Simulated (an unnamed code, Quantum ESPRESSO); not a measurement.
# 1T-CdCl2, 1 layer: biaxial strain by an ASE script, part 2 of 2

Aim: band edges, gap and stiffness of 1T-CdCl2, 1 layer under biaxial strain.

Quantum ESPRESSO 7.5; plane-wave DFT, PBE, GBRV ultrasoft pseudopotentials; geometry by the unnamed code with PAW datasets.

So far: The starting structure; Geometry from the unnamed code.

## Step 3: Running the series

Under ESM bc1 levels count from the vacuum, or from the mean of the two vacuum levels where the sheet has a dipole, so band edges at unlike strains can be compared.

Level of this step: plane-wave DFT, PBE, GBRV ultrasoft pseudopotentials (Quantum ESPRESSO 7.5).

Contents of run.py:

```python
import json
import numpy as np
from ase import Atoms
from ase.calculators.espresso import Espresso, EspressoProfile

profile = EspressoProfile(command='mpirun -n 2 pw.x -nk 2', pseudo_dir='../pseudo')
pseudopotentials = {'Cd': 'cd_pbe_v1.uspp.F.UPF', 'Cl': 'cl_pbe_v1.4.uspp.F.UPF'}
system = {'ecutwfc': 40, 'ecutrho': 200, 'occupations': 'smearing', 'smearing': 'fd', 'degauss': 0.002}


def calculator(name, kpts, **extra):
    data = dict(control=dict(tprnfor=True, verbosity='high', disk_io='none'),
                system=system | extra,
                electrons=dict(conv_thr=1e-09, mixing_beta=0.4, mixing_mode='plain',
                               electron_maxstep=100))
    return Espresso(profile=profile, directory=name, pseudopotentials=pseudopotentials, kpts=kpts, input_data=data)


def centre(atoms):
    z = atoms.positions[:, 2]
    atoms.positions[:, 2] -= (z.max() + z.min()) / 2  # ESM wants the slab about z = 0
    return atoms

sheet = Atoms(
    ['Cl', 'Cd', 'Cl'],
    scaled_positions=[
        [0.6666666667, 0.3333333333, 0.4147434762],
        [0.0000000000, 0.0000000000, 0.4999999984],
        [0.3333333333, 0.6666666667, 0.5852565255]],
    cell=[
        [3.913784008048, 0.000000000000, 0.000000000000],
        [-1.956892004024, 3.389436375895, 0.000000000000],
        [0.000000000000, 0.000000000000, 16.788854382000]],
    pbc=True)

rows = []
for strain in [-0.03, -0.015, 0.0, 0.015, 0.03]:
    atoms = sheet.copy()
    atoms.set_cell(sheet.cell.array * [[1 + strain], [1 + strain], [1]], scale_atoms=True)
    atoms = centre(atoms)
    atoms.calc = calculator(f's{strain:+.3f}', (12, 12, 1), assume_isolated='esm', esm_bc='bc1', nbnd=17)
    energy = atoms.get_potential_energy()
    levels = np.array([atoms.calc.get_eigenvalues(kpt=i) for i in range(len(atoms.calc.get_ibz_k_points()))])
    top, bottom = levels[:, 12].max(), levels[:, 13].min()
    direct = (levels[:, 13] - levels[:, 12]).min()
    rows.append([strain, energy, top, bottom, direct])
    print(f'strain {strain:+.3f}: E = {energy:.5f} eV, valence top {top:.3f}, conduction bottom {bottom:.3f}, '
          f'gap {bottom - top:.3f}, least direct gap {direct:.3f} eV')

x, energy, top, bottom, direct = np.array(rows).T
area = np.linalg.norm(np.cross(*sheet.cell[:2]))
stiffness = np.polyfit(x, energy, 2)[0] / area * 16.0218  # C11 + C12, heights clamped
print(f'valence and conduction edges move by {np.polyfit(x, top, 1)[0]:.2f} and {np.polyfit(x, bottom, 1)[0]:.2f} eV per unit biaxial strain')
print(f'C11 + C12 with clamped heights: {stiffness:.1f} N/m')
json.dump(dict(rows=rows, stiffness=stiffness), open('result.json', 'w'))
```

The run is started by

```console
> OMP_NUM_THREADS=1 python run.py
```

Log:

```text
strain -0.030: E = -2470.02578 eV, valence top -7.890, conduction bottom -3.783, gap 4.107, least direct gap 4.107 eV
strain -0.015: E = -2470.06756 eV, valence top -7.970, conduction bottom -3.978, gap 3.992, least direct gap 3.992 eV
strain +0.000: E = -2470.08174 eV, valence top -8.041, conduction bottom -4.166, gap 3.875, least direct gap 3.875 eV
strain +0.015: E = -2470.07152 eV, valence top -8.104, conduction bottom -4.348, gap 3.756, least direct gap 3.756 eV
strain +0.030: E = -2470.03976 eV, valence top -8.148, conduction bottom -4.523, gap 3.625, least direct gap 3.637 eV
valence and conduction edges move by -4.34 and -12.33 eV per unit biaxial strain
C11 + C12 with clamped heights: 65.7 N/m
```

The input that ASE wrote for the first run, and its log:

```
&CONTROL
   verbosity        = 'high'
   tprnfor          = .true.
   disk_io          = 'none'
   pseudo_dir       = '../pseudo'
/
&SYSTEM
   nbnd             = 17
   ecutwfc          = 40
   ecutrho          = 200
   occupations      = 'smearing'
   degauss          = 0.002
   smearing         = 'fd'
   assume_isolated  = 'esm'
   esm_bc           = 'bc1'
   ntyp             = 2
   nat              = 3
   ibrav            = 0
/
&ELECTRONS
   electron_maxstep = 100
   conv_thr         = 1e-09
   mixing_mode      = 'plain'
   mixing_beta      = 0.4
/
&IONS
/
&CELL
/
&FCP
/
&RISM
/
ATOMIC_SPECIES
Cl 35.45 cl_pbe_v1.4.uspp.F.UPF
Cd 112.414 cd_pbe_v1.uspp.F.UPF

K_POINTS automatic
12 12 1  0 0 0

CELL_PARAMETERS angstrom
3.79637048780656 0.00000000000000 0.00000000000000
-1.89818524390328 3.28775328461815 0.00000000000000
0.00000000000000 0.00000000000000 16.78885438200000

ATOMIC_POSITIONS angstrom
Cl 1.8981852441 1.0959177614 -1.4313593775  
Cd 0.0000000000 0.0000000000 -0.0000000411  
Cl -0.0000000002 2.1918355232 1.4313593775
```

```text
Program PWSCF v.7.5 starts
[citation notice left out]

     Parallel version (MPI & OpenMP), running on       2 processor cores
     Number of MPI processes:                 2
     Threads/MPI process:                     1

     MPI processes distributed on     1 nodes
[... 1 line left out ...]

Warning: card &CELL ignored
Warning: card &FCP ignored
Warning: card &RISM ignored

     Current dimensions of program PWSCF are:
     Max number of different atomic species (ntypx) = 10
     Max number of k-points (npk) =  40000
     Max angular momentum in pseudopotentials (lmaxx) =  4
     Message from routine setup:
     using ibrav=0 with symmetry is DISCOURAGED, use correct ibrav instead

     K-points division:     npool     =       2
     Subspace diagonalization in iterative solution of the eigenvalue problem:
     a serial algorithm will be used

     G-vector sticks info
     --------------------
     sticks:   dense  smooth     PW     G-vecs:    dense   smooth      PW
     Sum         703     571    163                67493    48361    7839

     Using Slab Decomposition

     bravais-lattice index     =            0
     lattice parameter (alat)  =       7.1741  a.u.
     unit-cell volume          =    1414.1174 (a.u.)^3
     number of atoms/cell      =            3
     number of atomic types    =            2
     number of electrons       =        26.00
     number of Kohn-Sham states=           17
     kinetic-energy cutoff     =      40.0000  Ry
     charge density cutoff     =     200.0000  Ry
     scf convergence threshold =      1.0E-09
     mixing beta               =       0.4000
     number of iterations used =            8  plain     mixing
     Exchange-correlation= SLA  PW   PBE  PBE
                           (   1   4   3   4   0   0   0)

     Effective Screening Medium Method
     =================================
     Boundary Conditions: Vacuum-Slab-Vacuum
     total charge in unit cell        =   0.0000
     grid points for fit at edges     =        4

[... 10 lines left out ...]
     PseudoPot. # 1 for Cl read from file:
     ../pseudo/cl_pbe_v1.4.uspp.F.UPF
     Pseudo is Ultrasoft + core correction, Zval =  7.0
     Generated by new atomic code, or converted to UPF format
     Using radial grid of  909 points,  6 beta functions with:
                l(1) =   0
                l(2) =   0
                l(3) =   1
                l(4) =   1
                l(5) =   2
                l(6) =   2
     Q(r) pseudized with  8 coefficients,  rinner =    1.300   1.300   1.300
                                                       1.300   1.300

     PseudoPot. # 2 for Cd read from file:
     ../pseudo/cd_pbe_v1.uspp.F.UPF
     Pseudo is Ultrasoft + core correction, Zval = 12.0
     Generated by new atomic code, or converted to UPF format
     Using radial grid of  889 points,  6 beta functions with:
                l(1) =   0
[... 514 lines left out ...]

          k = 0.0000 0.0000 0.0000 (  6045 PWs)   bands (ev):

   -21.6155 -21.0265 -14.3602 -14.3602 -14.1575 -13.8930 -13.8930 -10.6064
    -8.6589  -8.5274  -8.5274  -7.8896  -7.8896  -3.7829  -1.6341  -0.5273
    -0.2676

     occupation numbers
     1.0000   1.0000   1.0000   1.0000   1.0000   1.0000   1.0000   1.0000
     1.0000   1.0000   1.0000   1.0000   1.0000   0.0000   0.0000   0.0000
     0.0000

[... 144 lines left out ...]

     the Fermi energy is    -6.7259 ev

!    total energy              =    -181.54356250 Ry
     estimated scf accuracy    <          3.6E-10 Ry
     smearing contrib. (-TS)   =       0.00000000 Ry
     internal energy E=F+TS    =    -181.54356250 Ry

     The total energy is F=E-TS. E is the sum of the following terms:
     one-electron contribution =     447.53124466 Ry
     hartree contribution      =    -217.53196755 Ry
     xc contribution           =     -58.35726825 Ry
     ewald contribution        =    -353.18557136 Ry

     convergence has been achieved in  16 iterations

     negative rho (up, down):  5.010E-02 0.000E+00

     Forces acting on atoms (cartesian axes, Ry/au):

     atom    1 type  1   force =    -0.00000000   -0.00000000   -0.01622460
     atom    2 type  2   force =     0.00000000   -0.00000000    0.00000000
     atom    3 type  1   force =     0.00000000   -0.00000000    0.01622460
     The non-local contrib.  to forces
     atom    1 type  1   force =     0.00000000    0.00000000    0.16671507
     atom    2 type  2   force =     0.00000000    0.00000000    0.00000000
     atom    3 type  1   force =     0.00000000    0.00000000   -0.16671507
     The ionic contribution  to forces
     atom    1 type  1   force =    -0.00000000    0.00000000  -33.60389354
     atom    2 type  2   force =    -0.00000000   -0.00000000   -0.00000050
     atom    3 type  1   force =     0.00000000   -0.00000000   33.60389404
     The local contribution  to forces
     atom    1 type  1   force =    -0.00000000    0.00000000   33.42432990
     atom    2 type  2   force =     0.00000000    0.00000000    0.00000838
     atom    3 type  1   force =     0.00000000   -0.00000000  -33.42432631
     The core correction contribution to forces
     atom    1 type  1   force =     0.00000000   -0.00000000   -0.00342278
     atom    2 type  2   force =     0.00000000    0.00000000    0.00000039
     atom    3 type  1   force =    -0.00000000    0.00000000    0.00342278
     The Hubbard contrib.    to forces
     atom    1 type  1   force =     0.00000000    0.00000000    0.00000000
     atom    2 type  2   force =     0.00000000    0.00000000    0.00000000
     atom    3 type  1   force =     0.00000000    0.00000000    0.00000000
     The SCF correction term to forces
     atom    1 type  1   force =    -0.00000000    0.00000000    0.00004878
     atom    2 type  2   force =    -0.00000000    0.00000000    0.00000000
     atom    3 type  1   force =     0.00000000   -0.00000000   -0.00004878

     Total force =     0.022945     Total SCF correction =     0.000069
     Message from routine punch:
     Nothing written, as per user request (disk_io='none')

[... 1 line left out ...]

[... 1 line left out ...]

[... 1 line left out ...]

[... 3 lines left out ...]

[... 1 line left out ...]

[... 2 lines left out ...]

[... 1 line left out ...]

[... 1 line left out ...]

=------------------------------------------------------------------------------=
   JOB DONE.
=------------------------------------------------------------------------------=
```

Numbers from this step:

```
biaxial stiffness : 65.74 N/m
```

Band edge from the vacuum level against biaxial strain:

```tsv
biaxial strain (%)	valence top (eV)	conduction bottom (eV)
-3.00	-7.89	-3.78
-1.50	-7.97	-3.98
0.00	-8.04	-4.17
1.50	-8.10	-4.35
3.00	-8.15	-4.52
```

Table of gap by biaxial strain:

```tsv
biaxial strain (%)	on the mesh (eV)	least direct (eV)
-3.00	4.11	4.11
-1.50	3.99	3.99
0.00	3.87	3.87
1.50	3.76	3.76
3.00	3.62	3.64
```

Energy over the lowest against biaxial strain:

```tsv
biaxial strain (%)	energy over the lowest (meV)
-3.00	56.0
-1.50	14.2
0.00	0
1.50	10.2
3.00	42.0
```

## Step 4: Running the series: PBE, SG15 norm-conserving

Level of this step: plane-wave DFT, PBE, SG15 norm-conserving pseudopotentials (Quantum ESPRESSO 7.5).

run.py is the input of step 3 with these lines changed:

```diff
@@ -6,4 +6,4 @@
 profile = EspressoProfile(command='mpirun -n 2 pw.x -nk 2', pseudo_dir='../pseudo')
-pseudopotentials = {'Cd': 'cd_pbe_v1.uspp.F.UPF', 'Cl': 'cl_pbe_v1.4.uspp.F.UPF'}
-system = {'ecutwfc': 40, 'ecutrho': 200, 'occupations': 'smearing', 'smearing': 'fd', 'degauss': 0.002}
+pseudopotentials = {'Cd': 'Cd_ONCV_PBE-1.2.upf', 'Cl': 'Cl_ONCV_PBE-1.2.upf'}
+system = {'ecutwfc': 60, 'ecutrho': 240, 'occupations': 'smearing', 'smearing': 'fd', 'degauss': 0.002}
 
@@ -40,7 +40,7 @@
     atoms = centre(atoms)
-    atoms.calc = calculator(f's{strain:+.3f}', (12, 12, 1), assume_isolated='esm', esm_bc='bc1', nbnd=17)
+    atoms.calc = calculator(f's{strain:+.3f}', (12, 12, 1), assume_isolated='esm', esm_bc='bc1', nbnd=21)
     energy = atoms.get_potential_energy()
     levels = np.array([atoms.calc.get_eigenvalues(kpt=i) for i in range(len(atoms.calc.get_ibz_k_points()))])
-    top, bottom = levels[:, 12].max(), levels[:, 13].min()
-    direct = (levels[:, 13] - levels[:, 12]).min()
+    top, bottom = levels[:, 16].max(), levels[:, 17].min()
+    direct = (levels[:, 17] - levels[:, 16]).min()
     rows.append([strain, energy, top, bottom, direct])
```

The run is started by

```console
> OMP_NUM_THREADS=1 python run.py
```

Log:

```text
strain -0.030: E = -5054.36295 eV, valence top -7.922, conduction bottom -3.780, gap 4.141, least direct gap 4.141 eV
strain -0.015: E = -5054.40235 eV, valence top -8.000, conduction bottom -3.978, gap 4.022, least direct gap 4.022 eV
strain +0.000: E = -5054.41435 eV, valence top -8.070, conduction bottom -4.169, gap 3.901, least direct gap 3.901 eV
strain +0.015: E = -5054.40210 eV, valence top -8.129, conduction bottom -4.353, gap 3.776, least direct gap 3.778 eV
strain +0.030: E = -5054.36842 eV, valence top -8.168, conduction bottom -4.530, gap 3.639, least direct gap 3.655 eV
valence and conduction edges move by -4.15 and -12.49 eV per unit biaxial strain
C11 + C12 with clamped heights: 65.3 N/m
```

This step gave:

| Quantity | Value |
| --- | --- |
| biaxial stiffness | 65.34 N/m |

Band edge from the vacuum level against biaxial strain:

```tsv
biaxial strain (%)	valence top (eV)	conduction bottom (eV)
-3.00	-7.92	-3.78
-1.50	-8	-3.98
0.00	-8.07	-4.17
1.50	-8.13	-4.35
3.00	-8.17	-4.53
```

Table of gap by biaxial strain:

```tsv
biaxial strain (%)	on the mesh (eV)	least direct (eV)
-3.00	4.14	4.14
-1.50	4.02	4.02
0.00	3.90	3.90
1.50	3.78	3.78
3.00	3.64	3.66
```

Energy over the lowest against biaxial strain:

```tsv
biaxial strain (%)	energy over the lowest (meV)
-3.00	51.4
-1.50	12.0
0.00	0
1.50	12.3
3.00	45.9
```

## Step 5: Running the series, with ecutwcf = 40

One more run, with a changed input.

Level of this step: plane-wave DFT, PBE, GBRV ultrasoft pseudopotentials (Quantum ESPRESSO 7.5).

run.py is the input of step 3 with these lines changed:

```diff
@@ -7,3 +7,3 @@
 pseudopotentials = {'Cd': 'cd_pbe_v1.uspp.F.UPF', 'Cl': 'cl_pbe_v1.4.uspp.F.UPF'}
-system = {'ecutwfc': 40, 'ecutrho': 200, 'occupations': 'smearing', 'smearing': 'fd', 'degauss': 0.002}
+system = {'ecutwfc': 40, 'ecutrho': 200, 'occupations': 'smearing', 'smearing': 'fd', 'degauss': 0.002, 'ecutwcf': 40}
 
@@ -14,3 +14,3 @@
                 electrons=dict(conv_thr=1e-09, mixing_beta=0.4, mixing_mode='plain',
-                               electron_maxstep=100))
+                               electron_maxstep=60))
     return Espresso(profile=profile, directory=name, pseudopotentials=pseudopotentials, kpts=kpts, input_data=data)
@@ -36,3 +36,3 @@
 rows = []
-for strain in [-0.03, -0.015, 0.0, 0.015, 0.03]:
+for strain in [-0.03, -0.015, 0.0]:
     atoms = sheet.copy()
```

The run is started by

```console
> OMP_NUM_THREADS=1 python run.py
```

Log:

```text
subprocess.CalledProcessError: the calculator's command failed
```

The input that ASE wrote for the run that failed, and its log:

```
&CONTROL
   verbosity        = 'high'
   tprnfor          = .true.
   disk_io          = 'none'
   pseudo_dir       = '../pseudo'
/
&SYSTEM
   nbnd             = 17
   ecutwfc          = 40
   ecutrho          = 200
   occupations      = 'smearing'
   degauss          = 0.002
   smearing         = 'fd'
   assume_isolated  = 'esm'
   esm_bc           = 'bc1'
   ecutwcf          = 40
   ntyp             = 2
   nat              = 3
   ibrav            = 0
/
&ELECTRONS
   electron_maxstep = 60
   conv_thr         = 1e-09
   mixing_mode      = 'plain'
   mixing_beta      = 0.4
/
&IONS
/
&CELL
/
&FCP
/
&RISM
/
ATOMIC_SPECIES
Cl 35.45 cl_pbe_v1.4.uspp.F.UPF
Cd 112.414 cd_pbe_v1.uspp.F.UPF

K_POINTS automatic
12 12 1  0 0 0

CELL_PARAMETERS angstrom
3.79637048780656 0.00000000000000 0.00000000000000
-1.89818524390328 3.28775328461815 0.00000000000000
0.00000000000000 0.00000000000000 16.78885438200000

ATOMIC_POSITIONS angstrom
Cl 1.8981852441 1.0959177614 -1.4313593775  
Cd 0.0000000000 0.0000000000 -0.0000000411  
Cl -0.0000000002 2.1918355232 1.4313593775
```

```text
Program PWSCF v.7.5 starts
[citation notice left out]

     Parallel version (MPI & OpenMP), running on       2 processor cores
     Number of MPI processes:                 2
     Threads/MPI process:                     1

     MPI processes distributed on     1 nodes
[... 1 line left out ...]

 %%%%%%%%%%%%%%%%%%%%%%%%%%%%%%%%%%%%%%%%%%%%%%%%%%%%%%%%%%%%%%%%%%%%%%%%%%%%%%
     Error in routine  read_namelists (1):
      bad line in namelist &system: "   ecutwcf          = 40" (error could be in the previous line)
 %%%%%%%%%%%%%%%%%%%%%%%%%%%%%%%%%%%%%%%%%%%%%%%%%%%%%%%%%%%%%%%%%%%%%%%%%%%%%%

     stopping ...
```

The input was rejected at the start.

A key was misspelt on purpose.

The namelist reader stops at a key that the namelist doesn't hold; the line has to be put right or, where the proper key already stands in the input, deleted.

## Step 6: Worked from the printed numbers

Under equal strain ε in the plane, E = A (C11 + C12) ε². From the points at ±1.5 %: d²E/dε² = (14.18 + 10.22 − 2 × 0.00) meV / 0.015² = 108 eV, and 108/(2 × 13.266 Å²) × 16.02 = 65 N/m.

## Step 7: Outcome

| Quantity | Value |
| --- | --- |
| C11 + C12, heights clamped, PBE, GBRV ultrasoft | 66 N/m |
| gap on the mesh at zero strain, PBE, GBRV ultrasoft | 3.87 eV |
| valence top below the vacuum at zero strain, PBE, GBRV ultrasoft | 8.04 eV |
| shift of the valence top per unit biaxial strain, PBE, GBRV ultrasoft | -4.3 eV |
| shift of the conduction bottom per unit biaxial strain, PBE, GBRV ultrasoft | -12.3 eV |
| C11 + C12, heights clamped, PBE, SG15 norm-conserving | 65 N/m |
| gap on the mesh at zero strain, PBE, SG15 norm-conserving | 3.90 eV |
| valence top below the vacuum at zero strain, PBE, SG15 norm-conserving | 8.07 eV |
| shift of the valence top per unit biaxial strain, PBE, SG15 norm-conserving | -4.1 eV |
| shift of the conduction bottom per unit biaxial strain, PBE, SG15 norm-conserving | -12.5 eV |

The sheet's biaxial stiffness comes to 66 N/m and its gap at zero strain to 3.87 eV (PBE, GBRV ultrasoft). From −3 % to +3 % the gap on the mesh goes from 4.11 to 3.62 eV; it is direct at some strains and indirect at others. Heights are clamped under strain, which makes a sheet with several atomic planes too stiff. Semilocal gaps are too small. Spin-orbit coupling is left out; depending on the atoms that carry the levels of interest, it can split and shift them by tens to hundreds of meV.

[Logs are printed without paths, hosts, clocks, repeated set-up lines and the standing remarks that a program may print on its own settings, such as how far it seeks lower states.]

[Hosts, paths, dates, database ids (printed as entryN), source tags and the programs' standing remarks are cut or masked in the printed files.]

[Maps of the electrostatic potential energy from the unnamed code leave out the sawtooth potential of an applied field or a dipole correction, so their vacuum need not be flat; planar profiles and work functions include it.]
